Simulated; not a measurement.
# Simulated STM of Fe(110)-(rectangular two-atom cell)-Li, hollow site

Aim: Tersoff-Hamann images and vacuum spectra of Fe(110)-(rectangular two-atom cell)-Li, hollow site.

Program: an electronic-structure code. Level of theory: plane-wave DFT, LDA, built-in PAW, in the first sound run; inputs show where later runs differ. Results are calculated unless marked as measured.

## Step 1: Starting point

The cell holds 9 atoms: 8 Fe and 1 Li. Cell: a = 4.059 Å, b = 2.870 Å, c = 25.352 Å, α = 90.0°, β = 90.0°, γ = 90.0°. Vacuum lies along c.

## Step 2: Relaxing the slab

The structure is relaxed first, because levels and dipoles at a surface follow the positions of the outer atoms.

Contents of input.yaml:

```yaml
crystal:
  lattice:
    - [4.058792924, 0.0, 0.0]
    - [0.0, 2.87, 0.0]
    - [0.0, 0.0, 25.3522628654]
  atoms:
    - { symbol: Fe, position: [0.0, 0.0, 0.3352757916], spin: 2.5 }
    - { symbol: Fe, position: [0.5, 0.5, 0.3352757916], spin: 2.5 }
    - { symbol: Fe, position: [0.0, 0.5, 0.4153237333], spin: 2.5 }
    - { symbol: Fe, position: [0.5, 0.0, 0.4153237333], spin: 2.5 }
    - { symbol: Fe, position: [0.0, 0.0, 0.4953716751], spin: 2.5 }
    - { symbol: Fe, position: [0.5, 0.5, 0.4953716751], spin: 2.5 }
    - { symbol: Fe, position: [0.0, 0.5, 0.5754196169], spin: 2.5 }
    - { symbol: Fe, position: [0.5, 0.0, 0.5754196169], spin: 2.5 }
    - { symbol: Li, position: [0.84, 0.0, 0.6647242084] }
magnetization:
  spin_polarized: true
kpoints:
  mp_grid: { grid: [7, 10, 1] }
hamiltonian:
  xc: lda
scf:
  occupations: { method: fermi_dirac, width: 0.1 }
  convergence: { dr2_threshold: 1.0e-08 }
efield:
  axis: 3
  dipole_correction: true
  ramp_position: 0.97
  ramp_width: 0.06
relax:
  f_tol: 0.015
  max_steps: 90
  constraints: [{ sites: [0, 1, 2, 3] }]
output:
  write_potential: true
  write_density: true
  volumetric_format: npy
```

Started as:

```console
$ dft run input.yaml --threads 4 --pin off --max-ram 6144MiB --backend cpu --events-out ev --progress --plain --runs-dir out
```

Numbers of over 12 decimals in the logs are rounded to 6 here.

Log:

```text
Engine: dft, aarch64-unknown-linux-gnu
Pseudopotentials: kind: paw
Pseudopotential: Fe, paw, valence charge 16, recommended cutoff 420 eV (normal), Fe.paw
Pseudopotential: Li, paw, valence charge 3, recommended cutoff 420 eV (normal), Li.paw
Functional definition: SPW92
  exchange = slater_x
  correlation = pw_c
Crystal: 9 atoms, lattice volume = 295.322 Å³
Basis set: ecut = 420 eV, 5769 PW (Γ)
Bands: 91, of which v1, the nominal top of the filled ones, is band 66 counted from 1 (65 counted from 0)
Symmetry: 2 space group operations
k-points: 24 of 70 (time reversal used)
Non-local potential: Fe, projectors of the file, l = 0: 3, l = 1: 2, l = 2: 3, l = 3: 1
Non-local potential: Li, projectors of the file, l = 0: 3, l = 1: 2, l = 2: 1
PAW form: soft (Blöchl's): semilocal exchange-correlation on the pseudo side does not see the compensation charge
PAW frozen core: Fe, regenerated for the run's functional, and the local potential with it (the file was generated under x = pbe(κ = 0.804, μ = 0.219515), c = pbe(β = 0.066725))
PAW one-centre angular grid: Fe, 590 points (default); XC on 64 Gauss nodes
PAW one-centre angular grid: Li, 110 points (default); XC on 64 Gauss nodes
Initial density: superposition of atomic densities (neutral atoms: chi_scale 0, normalization atom)
Starting moments: Σ|m| = 20 μB on 8 of 9 sites
Initial wavefunctions: pseudopotential atomic-orbital guess
Functional: x = slater, c = lda
SCF iter   1: F=—  HF=-35556.776612 eV  |F-HF|=—  |Δ(HF+E_count)|=         —  Δρ=4.01e-2 (↑2.14e-2 ↓4.01e-2)  dr2=2.16e1  dr2_m=6.80e-1  M=18.800 μB ∫|m|=19.005 μB  β_m=1.00  ethr=3.10e-3  p=-0.000 e·Å  D=-6.02e-7 V/Å  ΔV_dip=0.00 eV  dr2_dipole=5.73e-2  V_vac-E_F(+/−)=7.88/7.88 eV  ⟨swp⟩=10.4  Hψ=22417  notcnv=0  defer=114
Mixer restart at iter 1: flushing history
efield: sawtooth ramp at fractional position 0.9700 (set: `efield.ramp_position`, or a place that a band, a saddle search or an elastic batch's reference lends), width 0.0600; the density the first Hamiltonian is built on has a dipole p = -0.000 e·Å; the dipole correction subtracts the counter field D = -6.02e-7 V/Å, which shifts the + side's vacuum level by +0.00 eV against the − side's; the planar-averaged density in the ramp window peaks in size at 4.1e-6 e/Å³
preconditioner: auto → LDOS  [metal: Δε(μ)=0.004 eV  Ē_g=6.364 eV  σ=0.100 eV  W_gap=0.01  n_scr=62 (ndim 8)  ℏωp=17.4 eV  f_vac=0.561  D(μ)=10.06/eV (n_scr^D=68)]
spin=Collinear: LDOS preconditioning applied to the charge; magnetization (m = ρ↑ − ρ↓) channel mixes plain (no charge-response kernel on spin).
SCF iter   2: F=—  HF=-35552.431907 eV  |F-HF|=—  |Δ(HF+E_count)|=    4.34e0  Δρ=1.20e-2 (↑1.20e-2 ↓8.16e-3)  dr2=2.38e0  dr2_m=1.63e-1  M=18.963 μB ∫|m|=19.423 μB  β_m=0.33  ethr=3.10e-3  p=0.177 e·Å  D=1.09e-1 V/Å  ΔV_dip=-2.75 eV  dr2_dipole=1.31e-2  V_vac-E_F(+/−)=3.99/6.74 eV  ⟨swp⟩=2.9  Hψ=8238  notcnv=0  defer=325
density mixer auto → msr1: a metal under ldos (density of states about μ 2.81 of a free-electron gas's, 62 screened modes)
SCF iter   3: F=—  HF=-35554.541776 eV  |F-HF|=—  |Δ(HF+E_count)|=    2.11e0  Δρ=5.40e-3 (↑5.40e-3 ↓4.93e-3)  dr2=7.95e-1  dr2_m=4.10e-2  M=18.922 μB ∫|m|=19.405 μB  β_m=0.40  ethr=1.82e-3  p=0.227 e·Å  D=1.39e-1 V/Å  ΔV_dip=-3.53 eV  dr2_dipole=5.42e-1  V_vac-E_F(+/−)=2.59/6.12 eV  ⟨swp⟩=3.3  Hψ=6532  notcnv=0  defer=285
SCF iter   4: F=—  HF=-35555.613191 eV  |F-HF|=—  |Δ(HF+E_count)|=    1.07e0  Δρ=4.14e-3 (↑4.14e-3 ↓3.76e-3)  dr2=4.16e-1  dr2_m=2.80e-2  M=18.998 μB ∫|m|=19.484 μB  β_m=0.65  ethr=6.07e-4  p=0.204 e·Å  D=1.25e-1 V/Å  ΔV_dip=-3.17 eV  dr2_dipole=2.68e-1  V_vac-E_F(+/−)=2.60/5.77 eV  ⟨swp⟩=2.1  Hψ=5801  notcnv=0  defer=284
SCF iter   5: F=—  HF=-35556.550504 eV  |F-HF|=—  |Δ(HF+E_count)|=   9.37e-1  Δρ=3.52e-3 (↑3.52e-3 ↓1.43e-3)  dr2=6.98e-2  dr2_m=1.34e-2  M=19.213 μB ∫|m|=19.706 μB  β_m=0.83  ethr=3.18e-4  p=0.146 e·Å  D=8.92e-2 V/Å  ΔV_dip=-2.26 eV  dr2_dipole=1.91e-2  V_vac-E_F(+/−)=3.03/5.29 eV  ⟨swp⟩=2.5  Hψ=6752  notcnv=0  defer=284
SCF iter   6: F=—  HF=-35556.620580 eV  |F-HF|=—  |Δ(HF+E_count)|=         —  Δρ=3.45e-3 (↑3.45e-3 ↓2.76e-3)  dr2=3.24e-2  dr2_m=2.15e-2  M=19.480 μB ∫|m|=19.989 μB  β_m=0.83  ethr=5.33e-5  p=0.157 e·Å  D=9.60e-2 V/Å  ΔV_dip=-2.43 eV  dr2_dipole=5.53e-3  V_vac-E_F(+/−)=2.72/5.15 eV  ⟨swp⟩=2.6  Hψ=7759  notcnv=0  defer=283
SCF iter   7: F=—  HF=-35556.615177 eV  |F-HF|=—  |Δ(HF+E_count)|=   5.40e-3  Δρ=1.74e-3 (↑1.74e-3 ↓9.20e-4)  dr2=2.50e-2  dr2_m=1.04e-3  M=19.485 μB ∫|m|=20.002 μB  β_m=0.77  ethr=2.48e-5  p=0.159 e·Å  D=9.72e-2 V/Å  ΔV_dip=-2.47 eV  dr2_dipole=3.85e-3  V_vac-E_F(+/−)=2.57/5.04 eV  ⟨swp⟩=2.5  Hψ=8572  notcnv=0  defer=283
SCF iter   8: F=—  HF=-35556.613144 eV  |F-HF|=—  |Δ(HF+E_count)|=   2.03e-3  Δρ=1.00e-3 (↑1.00e-3 ↓4.85e-4)  dr2=1.26e-2  dr2_m=3.07e-4  M=19.495 μB ∫|m|=20.015 μB  β_m=0.69  ethr=1.91e-5  p=0.155 e·Å  D=9.49e-2 V/Å  ΔV_dip=-2.41 eV  dr2_dipole=5.13e-3  V_vac-E_F(+/−)=2.64/5.05 eV  ⟨swp⟩=2.1  Hψ=6666  notcnv=0  defer=284
SCF iter   9: F=—  HF=-35556.612632 eV  |F-HF|=—  |Δ(HF+E_count)|=   5.12e-4  Δρ=3.00e-4 (↑3.00e-4 ↓2.32e-4)  dr2=1.16e-3  dr2_m=4.25e-5  M=19.509 μB ∫|m|=20.029 μB  β_m=0.81  ethr=9.62e-6  p=0.152 e·Å  D=9.31e-2 V/Å  ΔV_dip=-2.36 eV  dr2_dipole=2.58e-4  V_vac-E_F(+/−)=2.69/5.05 eV  ⟨swp⟩=2.1  Hψ=5503  notcnv=0  defer=282
SCF iter  10: F=—  HF=-35556.613413 eV  |F-HF|=—  |Δ(HF+E_count)|=   7.81e-4  Δρ=3.26e-4 (↑3.26e-4 ↓1.57e-4)  dr2=6.81e-4  dr2_m=3.34e-5  M=19.516 μB ∫|m|=20.037 μB  β_m=0.61  ethr=8.84e-7  p=0.150 e·Å  D=9.21e-2 V/Å  ΔV_dip=-2.34 eV  dr2_dipole=9.11e-6  V_vac-E_F(+/−)=2.73/5.07 eV  ⟨swp⟩=3.2  Hψ=8509  notcnv=0  defer=282
SCF iter  11: F=—  HF=-35556.613232 eV  |F-HF|=—  |Δ(HF+E_count)|=   1.80e-4  Δρ=8.13e-5 (↑8.13e-5 ↓6.23e-5)  dr2=9.63e-5  dr2_m=4.43e-6  M=19.512 μB ∫|m|=20.034 μB  β_m=0.57  ethr=5.20e-7  p=0.151 e·Å  D=9.22e-2 V/Å  ΔV_dip=-2.34 eV  dr2_dipole=2.10e-5  V_vac-E_F(+/−)=2.73/5.07 eV  ⟨swp⟩=2.1  Hψ=6073  notcnv=0  defer=283
SCF iter  12: F=—  HF=-35556.613221 eV  |F-HF|=—  |Δ(HF+E_count)|=   1.12e-5  Δρ=2.40e-5 (↑2.22e-5 ↓2.40e-5)  dr2=5.97e-6  dr2_m=9.62e-7  M=19.513 μB ∫|m|=20.035 μB  β_m=0.76  ethr=7.35e-8  p=0.151 e·Å  D=9.23e-2 V/Å  ΔV_dip=-2.34 eV  dr2_dipole=3.07e-9  V_vac-E_F(+/−)=2.73/5.07 eV  ⟨swp⟩=2.0  Hψ=5747  notcnv=0  defer=282
[...]
spin=Collinear: LDOS preconditioning applied to the charge; magnetization (m = ρ↑ − ρ↓) channel mixes plain (no charge-response kernel on spin).
SCF iter   2: F=—  HF=-35557.027524 eV  |F-HF|=—  |Δ(HF+E_count)|=   5.76e-5  Δρ=1.29e-4 (↑1.28e-4 ↓1.29e-4)  dr2=2.13e-4  dr2_m=5.91e-7  M=18.192 μB ∫|m|=18.679 μB  β_m=0.40  ethr=3.56e-7  p=0.161 e·Å  D=9.86e-2 V/Å  ΔV_dip=-2.50 eV  dr2_dipole=3.08e-5  V_vac-E_F(+/−)=2.56/5.06 eV  ⟨swp⟩=2.0  Hψ=6521  notcnv=0  defer=270
density mixer auto → msr1: a metal under ldos (density of states about μ 2.87 of a free-electron gas's, 62 screened modes)
SCF iter   3: F=—  HF=-35557.027510 eV  |F-HF|=—  |Δ(HF+E_count)|=   1.40e-5  Δρ=7.62e-5 (↑7.58e-5 ↓7.62e-5)  dr2=6.43e-5  dr2_m=3.88e-7  M=18.191 μB ∫|m|=18.678 μB  β_m=0.62  ethr=1.63e-7  p=0.161 e·Å  D=9.86e-2 V/Å  ΔV_dip=-2.50 eV  dr2_dipole=9.29e-6  V_vac-E_F(+/−)=2.56/5.06 eV  ⟨swp⟩=1.7  Hψ=4593  notcnv=0  defer=270
SCF iter   4: F=—  HF=-35557.027523 eV  |F-HF|=—  |Δ(HF+E_count)|=   1.23e-5  Δρ=2.32e-5 (↑2.32e-5 ↓1.71e-5)  dr2=4.51e-6  dr2_m=2.54e-7  M=18.191 μB ∫|m|=18.679 μB  β_m=0.66  ethr=4.91e-8  p=0.161 e·Å  D=9.85e-2 V/Å  ΔV_dip=-2.50 eV  dr2_dipole=5.21e-7  V_vac-E_F(+/−)=2.56/5.06 eV  ⟨swp⟩=2.0  Hψ=6070  notcnv=0  defer=270
SCF iter   5: F=—  HF=-35557.027525 eV  |F-HF|=—  |Δ(HF+E_count)|=   2.67e-6  Δρ=2.23e-5 (↑2.23e-5 ↓9.27e-6)  dr2=1.92e-6  dr2_m=2.71e-7  M=18.190 μB ∫|m|=18.678 μB  β_m=0.58  ethr=3.44e-9  p=0.161 e·Å  D=9.85e-2 V/Å  ΔV_dip=-2.50 eV  dr2_dipole=1.20e-7  V_vac-E_F(+/−)=2.56/5.06 eV  ⟨swp⟩=2.9  Hψ=8102  notcnv=0  defer=270
SCF iter   6: F=—  HF=-35557.027526 eV  |F-HF|=—  |Δ(HF+E_count)|=   2.20e-7  Δρ=5.88e-6 (↑5.88e-6 ↓3.40e-6)  dr2=1.49e-7  dr2_m=3.58e-8  M=18.191 μB ∫|m|=18.678 μB  β_m=0.61  ethr=1.47e-9  p=0.161 e·Å  D=9.85e-2 V/Å  ΔV_dip=-2.50 eV  dr2_dipole=1.48e-8  V_vac-E_F(+/−)=2.56/5.06 eV  ⟨swp⟩=2.5  Hψ=7375  notcnv=0  defer=270
SCF iter   7: F=—  HF=-35557.027526 eV  |F-HF|=—  |Δ(HF+E_count)|=   1.49e-7  Δρ=1.85e-6 (↑1.83e-6 ↓1.85e-6)  dr2=9.67e-8  dr2_m=3.24e-9  M=18.191 μB ∫|m|=18.678 μB  β_m=0.61  ethr=1.14e-10  p=0.161 e·Å  D=9.86e-2 V/Å  ΔV_dip=-2.50 eV  dr2_dipole=1.84e-8  V_vac-E_F(+/−)=2.56/5.06 eV  ⟨swp⟩=2.3  Hψ=6483  notcnv=0  defer=270
SCF iter   8: F=—  HF=-35557.027526 eV  |F-HF|=—  |Δ(HF+E_count)|=   2.11e-8  Δρ=1.12e-6 (↑1.07e-6 ↓1.12e-6)  dr2=3.55e-8  dr2_m=2.10e-9  M=18.191 μB ∫|m|=18.678 μB  β_m=0.69  ethr=7.38e-11  p=0.161 e·Å  D=9.86e-2 V/Å  ΔV_dip=-2.50 eV  dr2_dipole=1.77e-8  V_vac-E_F(+/−)=2.56/5.06 eV  ⟨swp⟩=2.1  Hψ=5872  notcnv=0  defer=270
SCF iter   9: F=—  HF=-35557.027526 eV  |F-HF|=—  |Δ(HF+E_count)|=   8.42e-9  Δρ=1.20e-6 (↑1.20e-6 ↓6.36e-7)  dr2=9.83e-9  dr2_m=1.72e-9  M=18.191 μB ∫|m|=18.678 μB  β_m=0.73  ethr=2.71e-11  p=0.161 e·Å  D=9.86e-2 V/Å  ΔV_dip=-2.50 eV  dr2_dipole=1.71e-9  V_vac-E_F(+/−)=2.56/5.06 eV  ⟨swp⟩=2.1  Hψ=5746  notcnv=0  defer=270
SCF iter  10: F=-35557.027526 eV  HF=-35557.027526 eV  |F-HF|=3.13e-9  |Δ(HF+E_count)|=   1.29e-9  Δρ=6.87e-7 (↑6.87e-7 ↓5.97e-7)  dr2=3.69e-9  dr2_m=1.93e-10  M=18.191 μB ∫|m|=18.678 μB  ethr=7.50e-12  p=0.161 e·Å  D=9.86e-2 V/Å  ΔV_dip=-2.50 eV  dr2_dipole=3.46e-11  V_vac-E_F(+/−)=2.56/5.06 eV  ⟨swp⟩=6.8  Hψ=25887  notcnv=0
SCF 9 converged in 10 iterations: F = -35557.027526 eV  dr2 = 3.69e-9
relax step   9: F+E_penalty+E_count = -35557.02752589 eV  Δ(F+E_penalty+E_count) = -2.825e-4 eV  max|allowed force component| = 5.652e-3 eV/Å  Δτ_max = 0.0421 Å  (10 SCF iters, accepted)
NSCF: frozen V_eff on 24 k-points
the band table was solved once a step of the walk had ended and its energy, with any forces and stress, was formed, with the checks that follow a solve (23267 applications of the Hamiltonian). They found nothing against the state; the energy, forces and stress were not computed again (output.eigenvalues in the input reference)
WARN: The output density's exchange-correlation potential varies sharply where the density is thin. Do not read a vacuum level from v_tot or v_xc, or from such a field of the output density. On a cell that repeats whose density bears no net charge and no dipole along the vacuum's axis use v_es (v_loc + v_h of the components); under efield.dipole_correction with no amplitude use v_es + v_field, which holds any externa [...]
SCF converged after 10 iterations
Magnetization: 18.1909 μB (74.5954 up, 56.4046 down)
Absolute magnetization: 18.6785 μB (∫|ρ↑−ρ↓|, with the PAW one-centre terms)
Spin contamination: 0.2739 ħ² per cell (⟨S²⟩ above its minimum at these occupations)
Per-site moments (μB) at R_I (Å): [(2.560431, 1.025266), (2.563899, 1.025266), (2.183753, 0.971030), (2.213819, 0.981257), (1.975633, 0.947179), (2.083274, 0.979853), (2.040095, 0.947179), (2.360448, 0.979853), (-0.015270, 1.030862)]
Free energy (F): -35557.027526 eV
Harris-Foulkes:  -35557.027526 eV  (|F-HF|=3.13e-9)
Internal energy: -35556.683560 eV  (E = F + TS)
E sigma→0 (E₀):  -35556.855543 eV
Entropy (-TS):   -0.343966 eV (-38.218 meV/atom)
Fermi energy:    3.404987 eV
Dipole field:    D = 0.098559 V/Å  (p = 0.160853 e·Å, saw-weighted, corrected)
Work function:   Φ+ = 2.5592 eV   Φ− = 5.0579 eV
Levels:          The Fermi level and band energies are counted from a zero that moves with the ramp; work functions are not
--- Per-component energies (eV) ---
  E_band       = -3681.996777
  E_kinetic    = 2826.549511
  E_local      = -287004.145510  (includes V_loc(G=0)·N_el)
  E_nonlocal   = 1757.610120
  E_hartree    = 141176.886707
  E_xc         = -941.517959
  E_vxc        = -1218.545146  (∫ρ·V_xc dr)
  E_paw        = -10470.388871  (= ΣΔE_a)
  E_vpaw       = -2412.017298  (= ΣTr[D̂ρ^β])
  E_aug_tail   = 0.006376  (compensation charges beyond the density's cutoff)
  E_efield     = 0.007927  (sawtooth field / dipole correction)
  E_vefield    = 14.765746  (∫n·V_field dr)
  E_ewald      = 117095.095854
  E_core_change = 3.212285  (= ΣΔE_core)
  E_smearing   = -0.343966  (= −TS)
  E_closure    = -0.000000  (closes the sum)
  Σ components = -35557.027526   (vs F -35557.027526, Δ=0.00e0)
--- Forces (eV/Å), atoms counted from 1 ---
  atom   1  Fe     0.00003977     0.00000000     0.91615579
  atom   2  Fe     0.00005148     0.00000000     0.87274601
  atom   3  Fe    -0.00064444     0.00000000    -1.00238750
  atom   4  Fe    -0.00058827     0.00000000    -0.79144187
  atom   5  Fe    -0.00025050     0.00000000    -0.00072668
  atom   6  Fe     0.00111510     0.00000000     0.00197697
  atom   7  Fe    -0.00249886     0.00000000     0.00565208
  atom   8  Fe     0.00359822     0.00000000    -0.00027153
  atom   9  Li    -0.00082604     0.00000000    -0.00159341
  max |Σ_I F_I| component: 1.10e-4 eV/Å
--- Band table (eV; the first three rows and the last of 48) ---
  k-point 0 ↑: bands = [... 62 lower, 2.3589, 2.3961, 2.4094, 2.4491, 2.4641, 2.5133, 2.6557, 2.6817, ... 21 higher]
  k-point 1 ↑: bands = [... 62 lower, 2.3451, 2.3640, 2.4134, 2.4449, 2.4494, 2.5222, 2.5745, 2.7343, ... 21 higher]
  k-point 2 ↑: bands = [... 62 lower, 2.2921, 2.3246, 2.3546, 2.4380, 2.4604, 2.4811, 2.5547, 2.6421, ... 21 higher]
  k-point 23 ↓: bands = [... 62 lower, 4.6121, 4.6315, 4.7723, 4.7995, 4.8177, 5.0617, 5.0829, 5.1245, ... 21 higher]
--- Relaxed structure (9 steps of the walk, 8 accepted, 0 SCFs on fresh bases) ---
  F+E_penalty+E_count = -35557.02752589 eV   max|allowed force component| = 5.652e-3 eV/Å
  atoms:
    - { symbol: Fe, position: [0.0, 0.0, 0.3352757916] }
    - { symbol: Fe, position: [0.5, 0.5, 0.3352757916] }
    - { symbol: Fe, position: [0.0, 0.5, 0.4153237333] }
    - { symbol: Fe, position: [0.5, 0.0, 0.4153237333] }
    - { symbol: Fe, position: [-7.929174590411266e-5, 0.0, 0.488929] }
    - { symbol: Fe, position: [0.499908, 0.5, 0.490159] }
    - { symbol: Fe, position: [-5.7875699882715135e-5, 0.5, 0.559635] }
    - { symbol: Fe, position: [0.499798, 0.0, 0.564825] }
    - { symbol: Li, position: [1.000284, 0.0, 0.640337] }
```

Run time: 8.3 min. Hardware: 4 threads of Arm Neoverse V1, shared host; peak memory 1.4 GiB.

The steps of the relaxation:

| step | energy less that of the first step (eV) | largest force component (eV/Å) |
| --- | --- | --- |
| 1 | 0.0000 | 0.6264 |
| 2 | -0.1714 | 0.5776 |
| 3 | -0.3299 | 0.2546 |
| 4 | -0.3849 | 0.0995 |
| 5 | -0.4054 | 0.0644 |
| 6 | -0.4136 | 0.0211 |
| 7 | -0.4125 | 0.0881 |
| 8 | -0.4140 | 0.0128 |
| 9 | -0.4143 | 0.0057 |

Relaxation step 7 was tried and not accepted.

Forces are held to the 2 operations that the run works with; a distortion that breaks them can't arise in this run.

The atoms that moved most (Å):

| atom | dx | dy | dz | length |
| --- | --- | --- | --- | --- |
| Li9 | 0.651 | 0.000 | -0.618 | 0.897 |
| Fe7 | 0.000 | 0.000 | -0.400 | 0.400 |
| Fe8 | -0.001 | 0.000 | -0.269 | 0.269 |
| Fe5 | 0.000 | 0.000 | -0.163 | 0.163 |
| Fe6 | 0.000 | 0.000 | -0.132 | 0.132 |

This step gave:

* energy at zero smearing: -35556.8555 eV
* total moment: 18.19 μB
* work function, upper face: 2.559 eV
* work function, lower face: 5.058 eV
* dipole along the normal: 0.1609 e·Å
* step between the vacuum levels: -2.499 eV

Site moment by atom:

| atom | site moment (μB) |
| --- | --- |
| Fe1 | 2.56 |
| Fe2 | 2.56 |
| Fe3 | 2.18 |
| Fe4 | 2.21 |
| Fe5 | 1.98 |
| Fe6 | 2.08 |
| Fe7 | 2.04 |
| Fe8 | 2.36 |
| Li9 | -0.02 |

The relaxation took 9 steps and lowered the energy by 0.41 eV; the largest force on the free atoms ends at 0.0057 eV/Å.

The work function of the upper face is 2.56 eV.

[end of part 1 of 4]

[Logs are printed without paths, hosts, clocks, repeated set-up lines and the standing remarks that a program may print on its own settings, such as how far it seeks lower states.]

[Hosts, paths, dates, database ids (printed as entryN), source tags and the programs' standing remarks are cut or masked in the printed files.]
